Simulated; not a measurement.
# Tc of CaNiPd in the AlB2 type from its phonons, part 2 of 2

Aim: the phonon-mediated transition temperature of CaNiPd in the AlB2 type at ambient pressure, over a range of μ*. The cell shown first is a relaxed one, from steps not shown here.

DFT PBEsol, scalar-relativistic, plane waves, PAW; PAW set soft_1.

So far, log mean phonon energy ħω_log (meV): step 2 (resistivity: q 3×3×2, k 6×6×6, scattering 12×12×8) 13.8.

The structure was built from a prototype and need not be the compound's stable phase.

## 3. Electron–phonon run: scattering mesh 18×18×12

The next rung changes the scattering mesh, which samples the Fermi surface.

File input.yaml:

```yaml
crystal:
  lattice:
    - [4.0995762398, 0.0, 0.0]
    - [-2.0497881199, 3.5503371684, 0.0]
    - [0.0, 0.0, 3.9074975488]
  atoms:
    - { symbol: Ca, position: [0.0, 0.0, 0.0] }
    - { symbol: Pd, position: [0.3333333333, 0.6666666667, 0.5] }
    - { symbol: Ni, position: [0.6666666667, 0.3333333333, 0.5] }
kpoints:
  mp_grid: { grid: [6, 6, 6] }
hamiltonian:
  xc: pbesol
  pseudopotentials: { kind: paw, paw: { folder: soft_1 }, xc_functional: pbe }
scf:
  occupations: { method: methfessel_paxton, width: 0.2 }
output:
  eigenvalues: true
phonons:
  method: dfpt
  qmesh: [3, 3, 2]
  temperatures: { t_max: 1000, t_step: 50 }
  qpath:
    path:
      - [[0.0, 0.0, 0.0], [0.5, 0.0, 0.0], [0.33333333, 0.33333333, 0.0], [0.0, 0.0, 0.0], [0.0, 0.0, 0.5], [0.5, 0.0, 0.5], [0.33333333, 0.33333333, 0.5], [0.0, 0.0, 0.5]]
      - [[0.5, 0.0, 0.5], [0.5, 0.0, 0.0]]
      - [[0.33333333, 0.33333333, 0.5], [0.33333333, 0.33333333, 0.0]]
    npoints: 10
  electrical_resistivity:
    mesh: [18, 18, 12]
    temperatures: [20.0, 50.0, 77.0, 100.0, 150.0, 200.0, 300.0, 400.0, 600.0, 800.0]
  superconductivity: { mesh: [18, 18, 12] }
```

Started as:

```bash
$ dft run input.yaml --threads 4 --pin off --max-ram 12288MiB --backend cpu --events-out ev --progress --plain --runs-dir out
```

Numbers of over 12 decimals in the logs are rounded to 6 here.

What it wrote:

```text
[...]
Crystal: 3 atoms, lattice volume = 56.873 Å³
Basis set: ecut = 420 eV, 1117 PW (Γ), exchange–correlation on 60×60×54 points (8 copies of the dense FFT grid, shifted against one another)
Bands: 28, of which v1, the nominal top of the filled ones, is band 23 counted from 1 (22 counted from 0)
Symmetry: 12 space group operations
k-points: 28 of 216 (time reversal used)
[...]
SCF iter   1: F=—  HF=-14525.298432 eV  |F-HF|=—  |Δ(HF+E_count)|=         —  Δρ=4.78e-1  dr2=2.24e2  ethr=3.10e-3  ⟨swp⟩=7.1  Hψ=3677  notcnv=0
[...]
SCF iter  16: F=-14506.119940 eV  HF=-14506.119940 eV  |F-HF|=7.28e-12  |Δ(HF+E_count)|=  1.82e-12  S|Δr|=    0.00e0  Δρ=3.53e-8  dr2=1.13e-12  ethr=1.00e-12  ⟨swp⟩=7.2  Hψ=3534  notcnv=0
SCF 1 converged in 16 iterations: F = -14506.119940 eV  dr2 = 1.13e-12
[...]
SCF iter  10: F=-14506.119940 eV  HF=-14506.119940 eV  |F-HF|=0.00e0  |Δ(HF+E_count)|=  9.09e-12  S|Δr|=    0.00e0  Δρ=3.59e-8  dr2=7.44e-13  ethr=1.00e-12  ⟨swp⟩=2.9  Hψ=1605  notcnv=0
SCF 2 converged in 10 iterations: F = -14506.119940 eV  dr2 = 7.44e-13
[...]
NSCF: frozen V_eff on 28 k-points
[...]
SCF iter   1: F=—  HF=-14525.298432 eV  |F-HF|=—  |Δ(HF+E_count)|=         —  Δρ=4.78e-1  dr2=2.24e2  ethr=3.10e-3  ⟨swp⟩=7.1  Hψ=3677  notcnv=0
[...]
SCF iter  16: F=-14506.119940 eV  HF=-14506.119940 eV  |F-HF|=3.64e-12  |Δ(HF+E_count)|=  1.82e-12  S|Δr|=    0.00e0  Δρ=3.54e-8  dr2=1.14e-12  ethr=1.00e-12  ⟨swp⟩=2.1  Hψ=1545  notcnv=0
SCF 3 converged in 16 iterations: F = -14506.119940 eV  dr2 = 1.14e-12
[...]
SCF converged after 16 iterations
[...]
Free energy (F): -14506.119940 eV
[...]
Internal energy: -14506.139397 eV  (E = F + TS)
E sigma→0 (E₀):  -14506.124805 eV
Entropy (-TS):   0.019457 eV (6.486 meV/atom)
Fermi energy:    11.545225 eV
[...]
--- Band table (eV; the first three rows and the last of 28) ---
  k-point 0: bands = [... 19 lower, 10.1605, 10.9905, 11.0431, 11.0431, 14.7102, 14.7102, 15.0060, 15.9961, ... 1 higher]
  k-point 1: bands = [... 19 lower, 10.1384, 11.0613, 11.0613, 11.0780, 13.9118, 15.0499, 15.0499, 16.2183, ... 1 higher]
  k-point 2: bands = [... 19 lower, 10.1053, 11.0960, 11.0960, 11.2426, 11.8944, 15.8563, 15.8563, 16.7306, ... 1 higher]
  k-point 27: bands = [... 19 lower, 11.1886, 11.2880, 11.3175, 11.4697, 12.0091, 13.1174, 13.5733, 13.5802, ... 1 higher]
[...]
ASR residual: 3.440e-5 → 0.000e0 eV/Å²; symmetrization residual: 3.024e-7 eV/Å²
  ASR residual per site (eV/Å²): 6.98e-6 1.61e-5 3.44e-5
  Γ frequencies (cm⁻¹): 0.00 0.00 0.00 132.68 149.76 149.76 194.24 276.94 276.94
--- Phonons (arbitrary-q DFPT): 6 irreducible q on the 3×3×2 mesh ---
[...]
interpolated dispersion: 93 rows × 9 modes
[...]
--- Electrical resistivity: potentials and phonons of a 3×3×2 supercell ---
[...]
at the Fermi level of each mesh (of a tensor a third of its trace):
[...]
18×18×12                     0.7329              1.7846    0.0692    0.0933          14.041
          9×9×6                     0.3434              1.6621    0.0437    0.0610          13.893
  resistivity on the deck's mesh, µΩ·cm:
[...]
20.00     2.2305e-1              no     2.2979e-1     2.2979e-1     2.0959e-1       3.6039e-1         2.2624e-1
     50.00      2.7817e0              no      2.9891e0      2.9891e0      2.3669e0        3.3212e0          2.7951e0
     77.00      6.1338e0              no      6.8345e0      6.8345e0      4.7324e0        7.1502e0          6.1275e0
    100.00      8.8324e0              no      1.0068e1      1.0068e1      6.3614e0        1.0671e1          8.7919e0
    150.00      1.3121e1              no      1.5444e1      1.5444e1      8.4731e0        1.8300e1          1.3034e1
    200.00      1.5607e1              no      1.8706e1      1.8706e1      9.4079e0        2.5653e1          1.5535e1
    300.00      1.8528e1              no      2.2638e1      2.2638e1      1.0308e1        4.0083e1          1.8576e1
    400.00      2.0682e1              no      2.5538e1      2.5538e1      1.0969e1        5.5101e1          2.0843e1
    600.00      2.3045e1              no      2.8744e1      2.8744e1      1.1647e1        8.4867e1          2.3487e1
    800.00      2.4337e1              no      3.0366e1      3.0366e1      1.2279e1        1.0960e2          2.5113e1
[...]
vibrations of 18 cells: unjudged by the run; compare a larger repeat
[...]
--- Superconductivity: potentials and phonons of a 3×3×2 supercell ---
           mesh         λ    ħω_log (meV)  μ* declared at (meV)
       18×18×12    0.0692          14.041               19.076
          9×9×6    0.0437          13.893               18.727
  λ by the species' shares of the modes' patterns: Ca 0.0127, Pd 0.0265, Ni 0.0300
[...]
0.08          -             -    none_found    none_found    none_found    none_found     none_found
      0.10          -             -    none_found    none_found    none_found    none_found     none_found
      0.12          -             -    none_found    none_found    none_found    none_found     none_found
      0.13          -             -    none_found    none_found    none_found    none_found     none_found
      0.14          -             -    none_found    none_found    none_found    none_found     none_found
      0.16          -             -    none_found    none_found    none_found    none_found     none_found
      0.20          -             -    none_found    none_found    none_found    none_found     none_found
  none_found: no transition down to 0.1 K
[...]
vibrations of 18 cells: unjudged by the run; compare a larger repeat
[...]
```

It took 6.6 min on 4 threads of Intel Xeon Platinum 8488C (Sapphire Rapids), shared host; peak memory 4.8 GiB; 25 min of CPU time.

This step gave:

- resistivity at 300 K: 18.53 μΩ cm, mean of the axes
- coupling constant λ: 0.0692
- density of states at the Fermi level: 0.7329 states/eV a spin and cell
- log mean phonon energy ħω_log: 14.04 meV
- transport coupling constant λ_tr: 0.09011, 0.09011, 0.09974 (xx, yy, zz)
- Drude plasma energy: 1.621, 1.621, 2.073 eV (xx, yy, zz)
- resistivity times mean free path: 42.94, 42.94, 51.41 × 10⁻¹⁶ Ω m² (xx, yy, zz)
- second-moment phonon energy ħω₂: 19.08 meV

Transition temperatures:

| μ* |
| --- |
| 0.08 |
| 0.1 |
| 0.12 |
| 0.13 |
| 0.14 |
| 0.16 |
| 0.2 |

For the log mean phonon energy ħω_log, step 2 gave 13.8 meV; this run, with scattering mesh 18×18×12, gives 14.0 meV.

## 4. Resistivity: q 3×3×2, k 9×9×8, scattering 12×12×12

The next rung changes the k mesh of the density and its response; the scattering mesh, which samples the Fermi surface.

Edit input.yaml of step 3 so:

```diff
@@ -10,3 +10,3 @@
 kpoints:
-  mp_grid: { grid: [6, 6, 6] }
+  mp_grid: { grid: [9, 9, 8] }
 hamiltonian:
@@ -29,4 +29,4 @@
   electrical_resistivity:
-    mesh: [18, 18, 12]
+    mesh: [12, 12, 12]
     temperatures: [20.0, 50.0, 77.0, 100.0, 150.0, 200.0, 300.0, 400.0, 600.0, 800.0]
-  superconductivity: { mesh: [18, 18, 12] }
+  superconductivity: { mesh: [12, 12, 12] }
```

What it wrote:

```text
[...]
Crystal: 3 atoms, lattice volume = 56.873 Å³
Basis set: ecut = 420 eV, 1117 PW (Γ), exchange–correlation on 60×60×54 points (8 copies of the dense FFT grid, shifted against one another)
Bands: 28, of which v1, the nominal top of the filled ones, is band 23 counted from 1 (22 counted from 0)
Symmetry: 12 space group operations
k-points: 60 of 648 (time reversal used)
[...]
SCF iter   1: F=—  HF=-14525.303424 eV  |F-HF|=—  |Δ(HF+E_count)|=         —  Δρ=4.79e-1  dr2=2.25e2  ethr=3.10e-3  ⟨swp⟩=7.1  Hψ=7947  notcnv=0
[...]
SCF iter  16: F=-14506.126168 eV  HF=-14506.126168 eV  |F-HF|=3.64e-12  |Δ(HF+E_count)|=  1.82e-12  S|Δr|=    0.00e0  Δρ=3.08e-8  dr2=8.14e-13  ethr=1.00e-12  ⟨swp⟩=7.3  Hψ=7525  notcnv=0
SCF 1 converged in 16 iterations: F = -14506.126168 eV  dr2 = 8.14e-13
[...]
SCF iter  10: F=-14506.126168 eV  HF=-14506.126168 eV  |F-HF|=3.64e-12  |Δ(HF+E_count)|=  7.28e-12  S|Δr|=    0.00e0  Δρ=4.36e-8  dr2=1.03e-12  ethr=1.00e-12  ⟨swp⟩=2.5  Hψ=3339  notcnv=0
SCF 2 converged in 10 iterations: F = -14506.126168 eV  dr2 = 1.03e-12
[...]
SCF iter   1: F=—  HF=-14525.303424 eV  |F-HF|=—  |Δ(HF+E_count)|=         —  Δρ=4.79e-1  dr2=2.25e2  ethr=3.10e-3  ⟨swp⟩=7.1  Hψ=7947  notcnv=0
[...]
SCF iter  16: F=-14506.126168 eV  HF=-14506.126168 eV  |F-HF|=5.46e-12  |Δ(HF+E_count)|=  1.82e-12  S|Δr|=    0.00e0  Δρ=3.09e-8  dr2=8.27e-13  ethr=1.00e-12  ⟨swp⟩=2.0  Hψ=3303  notcnv=0
SCF 3 converged in 16 iterations: F = -14506.126168 eV  dr2 = 8.27e-13
[...]
SCF converged after 16 iterations
[...]
Free energy (F): -14506.126168 eV
[...]
Internal energy: -14506.144289 eV  (E = F + TS)
E sigma→0 (E₀):  -14506.130698 eV
Entropy (-TS):   0.018120 eV (6.040 meV/atom)
Fermi energy:    11.539915 eV
[...]
--- Band table (eV; the first three rows and the last of 60) ---
  k-point 0: bands = [... 19 lower, 10.1505, 10.9831, 11.0339, 11.0339, 14.7074, 14.7074, 15.0070, 15.9947, ... 1 higher]
  k-point 1: bands = [... 19 lower, 10.1370, 11.0341, 11.0447, 11.0447, 14.3488, 14.9030, 14.9030, 16.1103, ... 1 higher]
  k-point 2: bands = [... 19 lower, 10.1104, 11.0700, 11.0700, 11.1599, 12.9057, 15.4208, 15.4208, 16.5342, ... 1 higher]
  k-point 59: bands = [... 19 lower, 11.1803, 11.2893, 11.3153, 11.4611, 12.0017, 13.1215, 13.5694, 13.5759, ... 1 higher]
[...]
ASR residual: 2.398e-5 → 0.000e0 eV/Å²; symmetrization residual: 5.835e-7 eV/Å²
  ASR residual per site (eV/Å²): 1.08e-5 2.40e-5 2.34e-5
  Γ frequencies (cm⁻¹): 0.00 0.00 0.00 136.36 149.45 149.45 193.54 282.60 282.60
--- Phonons (arbitrary-q DFPT): 6 irreducible q on the 3×3×2 mesh ---
[...]
interpolated dispersion: 93 rows × 9 modes
[...]
--- Electrical resistivity: potentials and phonons of a 3×3×2 supercell ---
[...]
at the Fermi level of each mesh (of a tensor a third of its trace):
[...]
12×12×12                     0.9399              1.6915    0.0657    0.1025          14.545
          6×6×6                     0.3375              1.7183    0.0495    0.0677          14.526
          3×3×3                     0.5489              1.9691    0.1413    0.1641          16.339
  resistivity on the deck's mesh, µΩ·cm:
[...]
20.00     2.0868e-1              no     2.3599e-1     2.3599e-1     1.5405e-1       3.3790e-1         2.1360e-1
     50.00      2.9359e0              no      3.4146e0      3.4146e0      1.9784e0        3.4446e0          2.8841e0
     77.00      6.5033e0              no      7.6315e0      7.6315e0      4.2471e0        7.4879e0          6.3656e0
    100.00      9.3549e0              no      1.1022e1      1.1022e1      6.0213e0        1.1185e1          9.1473e0
    150.00      1.4043e1              no      1.6689e1      1.6689e1      8.7513e0        1.9208e1          1.3741e1
    200.00      1.6989e1              no      2.0386e1      2.0386e1      1.0196e1        2.6990e1          1.6678e1
    300.00      2.0594e1              no      2.5099e1      2.5099e1      1.1582e1        4.2239e1          2.0372e1
    400.00      2.3433e1              no      2.8847e1      2.8847e1      1.2604e1        5.7988e1          2.3350e1
    600.00      2.7240e1              no      3.3900e1      3.3900e1      1.3920e1        8.8717e1          2.7590e1
    800.00      2.9088e1              no      3.6296e1      3.6295e1      1.4673e1        1.1329e2          2.9898e1
[...]
vibrations of 18 cells: unjudged by the run; compare a larger repeat
[...]
--- Superconductivity: potentials and phonons of a 3×3×2 supercell ---
           mesh         λ    ħω_log (meV)  μ* declared at (meV)
       12×12×12    0.0657          14.545               18.558
          6×6×6    0.0495          14.526               19.204
          3×3×3    0.1413          16.339               21.733
  λ by the species' shares of the modes' patterns: Ca 0.0114, Pd 0.0245, Ni 0.0298
[...]
0.08          -             -    none_found    none_found    none_found    none_found     none_found
      0.10          -             -    none_found    none_found    none_found    none_found     none_found
      0.12          -             -    none_found    none_found    none_found    none_found     none_found
      0.13          -             -    none_found    none_found    none_found    none_found     none_found
      0.14          -             -    none_found    none_found    none_found    none_found     none_found
      0.16          -             -    none_found    none_found    none_found    none_found     none_found
      0.20          -             -    none_found    none_found    none_found    none_found     none_found
  none_found: no transition down to 0.1 K
[...]
vibrations of 18 cells: unjudged by the run; compare a larger repeat
[...]
```

Elapsed: 7.7 min, on 4 threads; peak memory 4.9 GiB.

Numbers from this step:

| Quantity | Value |
| --- | --- |
| zero point energy | 0.08816 eV/cell |
| highest frequency, solved or plainly interpolated | 284.7 cm⁻¹ |
| Debye temperature (second moment) | 322 K |
| resistivity at 300 K | 20.59 μΩ cm, mean of the axes |
| coupling constant λ | 0.06574 |
| density of states at the Fermi level | 0.9399 states/eV a spin and cell |
| log mean phonon energy ħω_log | 14.54 meV |
| transport coupling constant λ_tr | 0.1028, 0.1028, 0.1019 (xx, yy, zz) |
| Drude plasma energy | 1.471, 1.471, 2.063 eV (xx, yy, zz) |
| resistivity times mean free path | 59.57, 59.57, 46.54 × 10⁻¹⁶ Ω m² (xx, yy, zz) |
| second-moment phonon energy ħω₂ | 18.56 meV |

Transition temperatures:

```csv
μ*
0.08
0.1
0.12
0.13
0.14
0.16
0.2
```

The Eliashberg function α²F has structure finer than the step of the table below, so its rows give means over 1 meV, whole bins alone (the curve runs from 0.139 to 35.3 meV). Peaks (meV: height): α²F 14.6: 0.0562, 17.0: 0.113, 34.8: 0.267; α²F tr 10.9: 0.0603, 12.3: 0.0496, 14.3: 0.0747, 17.3: 0.0422, 19.3: 0.0642, 29.2: 0.0407, 34.8: 0.120.

Table of Eliashberg function α²F by phonon energy; means over each step:

```csv
phonon energy (meV),α²F,α²F tr
1,0,0
2,1.3e-4,1.3e-4
3,6.8e-4,8.9e-4
4,0.00137,0.00187
5,0.00266,0.00719
6,0.00798,0.0274
7,0.00622,0.0192
8,0.00625,0.0148
9,0.0100,0.0199
10,0.0173,0.0355
11,0.0280,0.0429
12,0.0181,0.0349
13,0.0281,0.0429
14,0.0461,0.0601
15,0.0278,0.0318
16,0.0124,0.00748
17,0.0683,0.0262
18,0.0200,0.0311
19,0.0293,0.0484
20,0.0130,0.0284
21,0.00297,0.00771
22,0.00445,0.00795
23,0.00469,0.0109
24,0.00925,0.0212
25,0.00689,0.0108
26,0.00331,0.00302
27,0.00179,0.00380
28,0.00759,0.0184
29,0.0110,0.0357
30,0.0109,0.0377
31,0.00818,0.0277
32,0.00422,0.0127
33,0.00315,0.00788
34,0.00706,0.0145
```

The Eliashberg function α²F has structure finer than the step of the table below, so its rows give means over 2 meV, whole bins alone (the curve runs from 0.139 to 35.3 meV). Peaks (meV: height): α²F 14.6: 0.0562, 17.0: 0.113, 34.8: 0.267; Ca 17.3: 0.0171, 19.3: 0.025, 22.3: 0.0057, 24.3: 0.0098; Pd 10.9: 0.0201, 17.0: 0.0421, 34.8: 0.0869; Ni 14.6: 0.0404, 17.0: 0.0632, 34.8: 0.178.

The Eliashberg function α²F by phonon energy; means over each step:

| phonon energy (meV) | α²F | Ca | Pd | Ni |
| --- | --- | --- | --- | --- |
| 2 | 1.8e-4 | 2.7e-5 | 9.2e-5 | 5.1e-5 |
| 4 | 0.00130 | 2.5e-4 | 7.0e-4 | 3.7e-4 |
| 6 | 0.00654 | 0.00116 | 0.00418 | 0.00117 |
| 8 | 0.00668 | 8.5e-4 | 0.00467 | 0.00116 |
| 10 | 0.0198 | 0.00173 | 0.0119 | 0.00612 |
| 12 | 0.0209 | 0.00158 | 0.00941 | 0.00983 |
| 14 | 0.0417 | 0.00192 | 0.00875 | 0.0310 |
| 16 | 0.0300 | 8.0e-4 | 0.0111 | 0.0181 |
| 18 | 0.0308 | 0.0164 | 0.00719 | 0.00718 |
| 20 | 0.0148 | 0.0106 | 0.00306 | 0.00120 |
| 22 | 0.00409 | 0.00282 | 0.00103 | 2.2e-4 |
| 24 | 0.00773 | 0.00606 | 8.9e-4 | 7.8e-4 |
| 26 | 0.00332 | 0.00302 | 1.1e-4 | 1.8e-4 |
| 28 | 0.00715 | 3.5e-4 | 8.4e-4 | 0.00595 |
| 30 | 0.0107 | 4.5e-4 | 0.00198 | 0.00825 |
| 32 | 0.00468 | 9.3e-5 | 0.00118 | 0.00340 |
| 34 | 0.0431 | 2.7e-4 | 0.0141 | 0.0287 |

## 5. Results

```
meshes                        : q 3×3×2, k 9×9×8, scattering 12×12×12
coupling constant λ           : 0.0657
log mean phonon energy ħω_log : 14.5 meV
```

In words: In the last run (PBEsol, q 3×3×2, k 9×9×8, scattering 12×12×12), with λ = 0.066 and ħω_log = 14.5 meV, Tc at μ* = 0.13 is under 1 mK by the formulas. In that run Allen and Dynes's formula gives no transition above 0.05 K at μ* = 0.10 or more. By the run's own test λ is not converged in the fine mesh: it moves by 25 % between the two finest, and by up to 37 % in the other runs. The run's transport test calls it not converged in the mesh; ρ(300 K) moves by 34 % in the component that moves most. The runs are not spin-polarised; where the real material orders magnetically, these values do not describe it. Over the runs, λ takes the values 0.0515, 0.0692 and 0.0657, in the order shown. The structure is a hand-built model. The compound is a prototype filled by a generator; whether it can be made, and whether it orders so, was not tested. μ* is a typed number, phonons are harmonic, and spin fluctuations are left out; with λ this near or under μ*(1 + 0.62 λ), the formulas give Tc only to its order of magnitude, or none.

[Logs are printed without paths, hosts, clocks, repeated set-up lines and the standing remarks that a program may print on its own settings, such as how far it seeks lower states.]

[Hosts, paths, dates, database ids (printed as entryN), source tags and the programs' standing remarks are cut or masked in the printed files.]
